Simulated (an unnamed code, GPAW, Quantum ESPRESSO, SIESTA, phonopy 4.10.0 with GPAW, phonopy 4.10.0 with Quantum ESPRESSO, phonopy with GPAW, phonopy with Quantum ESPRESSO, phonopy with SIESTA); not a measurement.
# RbSbTe3 (Pm-3m): zone-centre modes from displaced atoms

Aim: the zone-centre modes of RbSbTe3 (Pm-3m) from the forces on displaced atoms, in more than one program.

Main program and level: Quantum ESPRESSO 7.5; DFT PBE, plane waves, GBRV ultrasoft pseudopotentials (first level).

This is a report of a sequence of runs, with most program output left out.

The structure was built from a prototype and need not be the compound's stable phase.

## (1) The starting structure

Symmetry: Pm-3m, No. 221, cubic system. Conventional cell: a = 5.762 Å, b = 5.762 Å, c = 5.762 Å, α = 90.00°, β = 90.00°, γ = 90.00°. Rb has 12 Te at 4.07 Å nearest. Nearest to Sb lie 6 Te at 2.88 Å. Nearest to Te lie 2 Sb at 2.88 Å and 4 Rb at 4.07 Å. Farther neighbours and most contacts between anions are not listed.

## (2) A probe with smearing

A cheap run with smearing and empty bands tells whether the crystal has a gap, which sets the smearing width and the k meshes later on.

This step: DFT PBE, scalar-relativistic, plane waves, PAW; PAW set soft_1 (unnamed code).

The input, input.yaml:

```yaml
crystal:
  lattice:
    - [5.7618, 0.0, 0.0]
    - [0.0, 5.7618, 0.0]
    - [0.0, 0.0, 5.7618]
  atoms:
    - { symbol: Rb, position: [0.0, 0.0, 0.0] }
    - { symbol: Sb, position: [0.5, 0.5, 0.5] }
    - { symbol: Te, position: [0.5, 0.5, 0.0] }
    - { symbol: Te, position: [0.5, 0.0, 0.5] }
    - { symbol: Te, position: [0.0, 0.5, 0.5] }
kpoints:
  mp_grid: { grid: [4, 4, 4] }
hamiltonian:
  xc: pbe
  pseudopotentials: { kind: paw, paw: { folder: soft_1 } }
scf:
  occupations: { method: gaussian, width: 0.1 }
output:
  forces: true
  stress: true
  eigenvalues: true
```

The run is started by

```bash
dft run input.yaml --threads 4 --pin off --max-ram 9216MiB --backend cpu --events-out ev --progress --plain --runs-dir out
```

The job ended after 2.1 s (4 threads of Arm Neoverse V1, shared host; peak memory 0.52 GiB).

Numbers from this step:

```
pressure          : 2.033 GPa
volume per atom   : 38.26 Å³
gap on the k-mesh : 0 eV
```

No gap opens on this mesh, so smearing is kept; the start stands at 2.0 GPa.

## (3) Relaxing the cell, Quantum ESPRESSO PBE

A level has its own equilibrium cell, which is sought here; levels that aren't relaxed below take the first one's cell. Plane waves with GBRV ultrasoft potentials: the basis doesn't move with the atoms and converges with the cutoff.

This step: DFT PBE, plane waves, GBRV ultrasoft pseudopotentials (Quantum ESPRESSO 7.5).

The input, relax.py:

```python
import os
import numpy as np
from ase.io import read, write
from ase.calculators.espresso import Espresso, EspressoProfile
from ase.constraints import FixSymmetry
from ase.optimize import BFGS
from ase.filters import FrechetCellFilter

def calculator(label):
    return Espresso(profile=EspressoProfile(command='mpirun -n 4 pw.x -nk 4', pseudo_dir=os.path.abspath('pseudo')), directory=label,
                    pseudopotentials={'Rb': 'Rb.upf', 'Sb': 'Sb.upf', 'Te': 'Te.upf'}, kpts=(6, 6, 6),
                    input_data=dict(ecutwfc=54.0, ecutrho=324.0, occupations='smearing', smearing='fd', degauss=0.00735, conv_thr=1e-10,
                                    mixing_beta=0.7, electron_maxstep=200, tprnfor=True, tstress=True, disk_io='none'))

atoms = read('POSCAR')
atoms.set_constraint(FixSymmetry(atoms, symprec=1e-3))
atoms.calc = calculator('relax')
opt = BFGS(FrechetCellFilter(atoms), trajectory='relax.traj')
if not opt.run(fmax=0.002, steps=80):
    raise RuntimeError('relaxation not converged')
print('cell', atoms.cell.cellpar().round(4), 'volume per atom', round(atoms.get_volume() / len(atoms), 4))
```

The input, POSCAR:

```
Rb Sb Te
 1.0000000000000000
     5.7618000000000000    0.0000000000000000    0.0000000000000000
     0.0000000000000000    5.7618000000000000    0.0000000000000000
     0.0000000000000000    0.0000000000000000    5.7618000000000000
 Rb  Sb  Te 
   1   1   3
Direct
  0.0000000000000000  0.0000000000000000  0.0000000000000000
  0.5000000000000000  0.5000000000000000  0.5000000000000000
  0.5000000000000000  0.5000000000000000  0.0000000000000000
  0.5000000000000000  0.0000000000000000  0.5000000000000000
  0.0000000000000000  0.5000000000000000  0.5000000000000000
```

The run is started by

```bash
python relax.py
```

The steps of the relaxation:

```
step  energy less that of the first step (eV)  volume (Å³)
   1                                   0.0000       191.28
   2                                  -0.0115       192.15
   3                                  -0.0940       204.72
   4                                  -0.0946       205.90
   5                                  -0.0946       206.02
```

```
conventional cell, symmetrised  before  after  change
                         a (Å)   5.762  5.906  +2.5 %
                         b (Å)   5.762  5.906  +2.5 %
                         c (Å)   5.762  5.906  +2.5 %
              volume (Å³/atom)   38.26  41.20  +7.7 %
```

The relaxed structure:

```cif
data_structure
_symmetry_space_group_name_H-M 'P 1'
_symmetry_Int_Tables_number 1
_cell_length_a 5.9062
_cell_length_b 5.9062
_cell_length_c 5.9062
_cell_angle_alpha 90.000
_cell_angle_beta 90.000
_cell_angle_gamma 90.000
_cell_volume 206.02
loop_
_atom_site_label
_atom_site_type_symbol
_atom_site_fract_x
_atom_site_fract_y
_atom_site_fract_z
_atom_site_occupancy
Rb1 Rb 0.00000 0.00000 0.00000 1
Sb2 Sb 0.50000 0.50000 0.50000 1
Te3 Te 0.50000 0.50000 0.00000 1
Te4 Te 0.50000 0.00000 0.50000 1
Te5 Te 0.00000 0.50000 0.50000 1
```

Numbers from this step:

* volume per atom: 41.20 Å³

The cutoff is raised for this step, since the stress converges more slowly than the forces and a low one would shrink the cell.

## (4) Displaced cells, Quantum ESPRESSO PBE (own cell)

At the zone centre all cells move alike, so single atoms of the unit cell are moved, by 0.01 Å along the few directions that symmetry leaves unlike.

The input, forces.py:

```python
import os
import numpy as np
from ase.io import read, write
from ase.calculators.espresso import Espresso, EspressoProfile
from glob import glob

def calculator(label):
    return Espresso(profile=EspressoProfile(command='mpirun -n 4 pw.x -nk 4', pseudo_dir=os.path.abspath('pseudo')), directory=label,
                    pseudopotentials={'Rb': 'Rb.upf', 'Sb': 'Sb.upf', 'Te': 'Te.upf'}, kpts=(6, 6, 6),
                    input_data=dict(ecutwfc=40.0, ecutrho=240.0, occupations='smearing', smearing='fd', degauss=0.00735, conv_thr=1e-10,
                                    mixing_beta=0.7, electron_maxstep=200, tprnfor=True, tstress=False, disk_io='none'))

forces = []
for name in sorted(glob('POSCAR-*')):
    atoms = read(name, format='vasp')
    atoms.calc = calculator(name.replace('POSCAR', 'disp'))
    forces.append(atoms.get_forces())
    print(name, 'energy', round(atoms.get_potential_energy(), 6), 'eV  largest force', round(float(abs(forces[-1]).max()), 5), 'eV/A', flush=True)
np.save('forces.npy', np.array(forces))
```

The input, POSCAR:

```
Rb Sb Te
 1.0000000000000000
     5.9061659999999998    0.0000000000000000    0.0000000000000000
     0.0000000000000000    5.9061659999999998    0.0000000000000000
     0.0000000000000000    0.0000000000000000    5.9061659999999998
 Rb  Sb  Te 
   1   1   3
Direct
  0.0000000000000000  0.0000000000000000  0.0000000000000000
  0.5000000000000000  0.5000000000000000  0.5000000000000000
  0.5000000000000000  0.5000000000000000  0.0000000000000000
  0.5000000000000000  0.0000000000000000  0.5000000000000000
  0.0000000000000000  0.5000000000000000  0.5000000000000000
```

The input, displace.py:

```python
import phonopy
from phonopy.interface.calculator import read_crystal_structure, write_supercells_with_displacements

cell, info = read_crystal_structure('POSCAR', interface_mode='vasp')
ph = phonopy.Phonopy(cell, supercell_matrix=[1, 1, 1], primitive_matrix='P')
ph.generate_displacements(distance=0.01)
write_supercells_with_displacements('vasp', ph.supercell, ph.supercells_with_displacements)
ph.save('phonopy_disp.yaml')
print(len(ph.supercells_with_displacements), 'displaced supercells of', len(ph.supercell), 'atoms')
```

The run is started by

```bash
python displace.py
python forces.py
```

The largest force components lie between 0.0039 and 0.024 eV/Å; forces this small want a tight SCF. The forces are taken at 40 Ry, well under the cutoff of the relaxation, so they carry a larger basis error.

## (5) Force constants by phonopy, Quantum ESPRESSO PBE (own cell)

Forces over shifts give the constants, symmetry fills in the rest, and the drift of the forces is removed so that the acoustic modes vanish at Γ.

The input, phonons.py:

```python
import numpy as np
import phonopy

ph = phonopy.load('phonopy_disp.yaml', produce_fc=False, is_nac=False)
f = np.load('forces.npy')
ph.forces = f - f.mean(axis=1, keepdims=True)
ph.produce_force_constants()
ph.symmetrize_force_constants()
ph.run_qpoints([[0, 0, 0]])
print('THz', np.round(ph.qpoints.frequencies[0], 3))
ph.set_irreps([0, 0, 0], degeneracy_tolerance=0.05)
ph.show_irreps()
```

The run is started by

```bash
python phonons.py
```

Numbers from this step:

```yaml
highest_optical_zone_centre_mode_no_lo_to_term: 38.62 cm⁻¹
lowest_optical_zone_centre_mode: -83.75 cm⁻¹
```

No LO-TO term; unit eigenvectors of the mass-weighted matrix. The modes at Γ (shares of kinetic energy by element, %) (negative means imaginary):

```
mode  frequency (cm⁻¹)  symmetry  Rb %  Sb %  Te %
   1             -83.8       T1u     0    76    24
   2             -83.8       T1u     0    76    24
   3             -83.8       T1u     0    76    24
   4             -29.9       T2u     0     0   100
   5             -29.9       T2u     0     0   100
   6             -29.9       T2u     0     0   100
   7               0.0       T1u    14    21    65
   8               0.0       T1u    14    21    65
   9               0.0       T1u    14    21    65
  10              11.6       T1u     1     0    98
  11              11.6       T1u     1     0    98
  12              11.6       T1u     1     0    98
  13              38.6       T1u    84     3    13
  14              38.6       T1u    84     3    13
  15              38.6       T1u    84     3    13
```

Displacements in mode 1 (-83.8 cm⁻¹), the largest set to 1:
```
Rb1  0.00 -0.01 -0.02
Sb2  0.00  0.38  1.00
Te3  0.00 -0.14 -0.22
Te4  0.00 -0.08 -0.36
Te5  0.00 -0.14 -0.36
```

Displacements in mode 15 (38.6 cm⁻¹), the largest set to 1:
```
Rb1  1.00  0.05  0.14
Sb2 -0.17 -0.01 -0.02
Te3 -0.22 -0.01 -0.01
Te4 -0.22  0.00 -0.03
Te5 -0.08 -0.01 -0.03
```

The lowest optical mode at Γ is imaginary, 84i cm⁻¹.

## (6) Relaxing the cell, GPAW PBE

A level has its own equilibrium cell, which is sought here; levels that aren't relaxed below take the first one's cell. Plane waves don't move with the atoms and converge with the cutoff; the PAW setups add fixed atomic parts.

This step: DFT PBE, scalar-relativistic, plane waves, GPAW PAW setups (GPAW 26.7.0).

The input, relax.py:

```python
import os
import numpy as np
from ase.io import read, write
from gpaw import GPAW, PW, FermiDirac
from ase.constraints import FixSymmetry
from ase.optimize import BFGS
from ase.filters import FrechetCellFilter

def calculator(label):
    return GPAW(mode=PW(650), xc='PBE', kpts={'size': (6, 6, 6), 'gamma': True}, occupations=FermiDirac(0.1),
                convergence={'forces': 1e-4, 'density': 1e-7}, maxiter=200, txt=label + '.txt')

atoms = read('POSCAR')
atoms.set_constraint(FixSymmetry(atoms, symprec=1e-3))
atoms.calc = calculator('relax')
opt = BFGS(FrechetCellFilter(atoms), trajectory='relax.traj')
if not opt.run(fmax=0.002, steps=80):
    raise RuntimeError('relaxation not converged')
print('cell', atoms.cell.cellpar().round(4), 'volume per atom', round(atoms.get_volume() / len(atoms), 4))
```

POSCAR is that of step 4.

The run is started by

```bash
mpirun -n 4 gpaw python relax.py
```

Step by step:

```
step  energy less that of the first step (eV)  volume (Å³)
   1                                   0.0000       206.02
   2                                  -0.0002       205.91
   3                                  -0.0015       203.90
```

```
conventional cell, symmetrised  before  after  change
                         a (Å)   5.906  5.886  -0.3 %
                         b (Å)   5.906  5.886  -0.3 %
                         c (Å)   5.906  5.886  -0.3 %
              volume (Å³/atom)   41.20  40.78  -1.0 %
```

The relaxed structure:

```cif
data_structure
_symmetry_space_group_name_H-M 'P 1'
_symmetry_Int_Tables_number 1
_cell_length_a 5.8858
_cell_length_b 5.8858
_cell_length_c 5.8858
_cell_angle_alpha 90.000
_cell_angle_beta 90.000
_cell_angle_gamma 90.000
_cell_volume 203.90
loop_
_atom_site_label
_atom_site_type_symbol
_atom_site_fract_x
_atom_site_fract_y
_atom_site_fract_z
_atom_site_occupancy
Rb1 Rb 0.00000 0.00000 0.00000 1
Sb2 Sb 0.50000 0.50000 0.50000 1
Te3 Te 0.50000 0.50000 0.00000 1
Te4 Te 0.50000 0.00000 0.50000 1
Te5 Te 0.00000 0.50000 0.50000 1
```

Numbers from this step:

- volume per atom: 40.78 Å³

Its volume is 1.0 % below that of the first level. The cutoff is raised for this step, since the stress converges more slowly than the forces and a low one would shrink the cell.

## (7) Forces on displaced atoms, GPAW PBE (own cell)

The input, forces.py:

```python
import os
import numpy as np
from ase.io import read, write
from gpaw import GPAW, PW, FermiDirac
from glob import glob
from ase.parallel import parprint, world

def calculator(label):
    return GPAW(mode=PW(500), xc='PBE', kpts={'size': (6, 6, 6), 'gamma': True}, occupations=FermiDirac(0.1),
                convergence={'forces': 1e-4, 'density': 1e-7}, maxiter=200, txt=label + '.txt')

forces = []
for name in sorted(glob('POSCAR-*')):
    atoms = read(name, format='vasp')
    atoms.calc = calculator(name.replace('POSCAR', 'disp'))
    forces.append(atoms.get_forces())
    parprint(name, 'energy', round(atoms.get_potential_energy(), 6), 'eV  largest force', round(float(abs(forces[-1]).max()), 5), 'eV/A', flush=True)
if world.rank == 0:
    np.save('forces.npy', np.array(forces))
```

The input, POSCAR:

```
Rb Sb Te
 1.0000000000000000
     5.8857556000000004    0.0000000000000000    0.0000000000000000
     0.0000000000000000    5.8857556000000004    0.0000000000000000
     0.0000000000000000    0.0000000000000000    5.8857556000000004
 Rb  Sb  Te 
   1   1   3
Direct
  0.0000000000000000  0.0000000000000000  0.0000000000000000
  0.5000000000000000  0.5000000000000000  0.5000000000000000
  0.5000000000000000  0.5000000000000000  0.0000000000000000
  0.5000000000000000  0.0000000000000000  0.5000000000000000
  0.0000000000000000  0.5000000000000000  0.5000000000000000
```

displace.py is that of step 4.

The run is started by

```bash
python displace.py
mpirun -n 4 gpaw python forces.py
```

Numbers from this step:

| Item | Value |
| --- | --- |
| net force left over, by displaced cell | 0, 1.00e-5, 1.00e-5 eV/Å |

The largest force components lie between 0.0042 and 0.023 eV/Å; forces this small want a tight SCF.

## (8) From forces to phonons, GPAW PBE (own cell)

phonons.py is that of step 5.

The run is started by

```bash
python phonons.py
```

Worked out from the results:

```yaml
highest_optical_zone_centre_mode_no_lo_to_term: 40.04 cm⁻¹
lowest_optical_zone_centre_mode: -82.45 cm⁻¹
```

No LO-TO term; unit eigenvectors of the mass-weighted matrix. Modes at Γ, with each element's share of the kinetic energy (negative means imaginary):

```
mode  frequency (cm⁻¹)  symmetry  Rb %  Sb %  Te %
   1             -82.5       T1u     0    76    24
   2             -82.5       T1u     0    76    24
   3             -82.5       T1u     0    76    24
   4             -28.2       T2u     0     0   100
   5             -28.2       T2u     0     0   100
   6             -28.2       T2u     0     0   100
   7               0.0       T1u    14    21    65
   8               0.0       T1u    14    21    65
   9               0.0       T1u    14    21    65
  10              16.8       T1u     2     0    98
  11              16.8       T1u     2     0    98
  12              16.8       T1u     2     0    98
  13              40.0       T1u    83     3    13
  14              40.0       T1u    83     3    13
  15              40.0       T1u    83     3    13
```

The highest optical mode goes from 38.6 cm⁻¹ in the first level to 40.0 cm⁻¹, in a cell 1.0 % smaller.

## (9) Side by side: Quantum ESPRESSO PBE GBRV ultrasoft 40 (own cell) and GPAW PBE 500 (own cell)

Both runs label their modes, so like is set beside like.

Numbers from this step:

- root-mean-square difference: 2.93 cm⁻¹
- largest difference: 5.27 cm⁻¹

Optical modes, paired by symmetry label. Frequencies side by side, by row:

```
q (reciprocal lattice)  mode  Quantum ESPRESSO PBE GBRV ultrasoft 40 (own cell) (cm⁻¹)  GPAW PBE 500 (own cell) (cm⁻¹)
                 0 0 0     1                                                    -83.75                          -82.45
                 0 0 0     2                                                    -83.75                          -82.45
                 0 0 0     3                                                    -83.75                          -82.45
                 0 0 0     4                                                    -29.94                          -28.22
                 0 0 0     5                                                    -29.94                          -28.22
                 0 0 0     6                                                    -29.94                          -28.22
                 0 0 0    10                                                     11.55                           16.82
                 0 0 0    11                                                     11.55                           16.82
                 0 0 0    12                                                     11.55                           16.82
                 0 0 0    13                                                     38.62                           40.04
                 0 0 0    14                                                     38.62                           40.04
                 0 0 0    15                                                     38.62                           40.04
```

The largest difference on the solved modes is 5.3 cm⁻¹, 6.3 % of the first level's largest frequency in size, on a mode that goes from 12 to 17 cm⁻¹.

## (10) Forces on displaced atoms, GPAW PBE szp(dzp)

Atomic orbitals (szp(dzp)) on a grid make a smaller and less complete basis than plane waves.

This step: DFT PBE, scalar-relativistic, numerical atomic orbitals (szp(dzp)), GPAW PAW setups (GPAW 26.7.0).

forces.py: that of step 7 with these lines changed.

```diff
@@ -3,3 +3,3 @@
 from ase.io import read, write
-from gpaw import GPAW, PW, FermiDirac
+from gpaw import GPAW, FermiDirac
 from glob import glob
@@ -8,4 +8,4 @@
 def calculator(label):
-    return GPAW(mode=PW(500), xc='PBE', kpts={'size': (6, 6, 6), 'gamma': True}, occupations=FermiDirac(0.1),
-                convergence={'forces': 1e-4, 'density': 1e-7}, maxiter=200, txt=label + '.txt')
+    return GPAW(mode='lcao', basis='szp(dzp)', h=0.14, xc='PBE', kpts={'size': (6, 6, 6), 'gamma': True},
+                occupations=FermiDirac(0.1), convergence={'density': 1e-7}, maxiter=200, txt=label + '.txt')
```

The input, POSCAR:

```
Rb Sb Te
 1.0000000000000000
     5.9061659999999998    0.0000000000000000    0.0000000000000000
     0.0000000000000000    5.9061659999999998    0.0000000000000000
     0.0000000000000000    0.0000000000000000    5.9061659999999998
 Rb  Sb  Te 
   1   1   3
Direct
  0.0000000000000000  0.0000000000000000  0.0000000000000000
  0.5000000000000000  0.5000000000000000  0.5000000000000000
  0.5000000000000000  0.5000000000000000  0.0000000000000000
  0.5000000000000000  0.0000000000000000  0.5000000000000000
  0.0000000000000000  0.5000000000000000  0.5000000000000000
```

displace.py is that of step 7.

The run is started by

```bash
python displace.py
mpirun -n 4 gpaw python forces.py
```

Numbers from this step:

| Item | Value |
| --- | --- |
| net force left over, by displaced cell | 9.60e-4, 0.00406, 0.00681 eV/Å |

The largest force components lie between 0.0073 and 0.023 eV/Å. The forces don't sum to zero: up to 0.0068 eV/Å is left over, a ripple of the grid that the frequencies inherit.

(Continued in part 2 of 2.)

[Host names and launcher messages were left out of these logs when they were recorded.]

[Logs are printed without paths, hosts, clocks, repeated set-up lines and the standing remarks that a program may print on its own settings, such as how far it seeks lower states.]

[Hosts, paths, dates, database ids (printed as entryN), source tags and the programs' standing remarks are cut or masked in the printed files.]
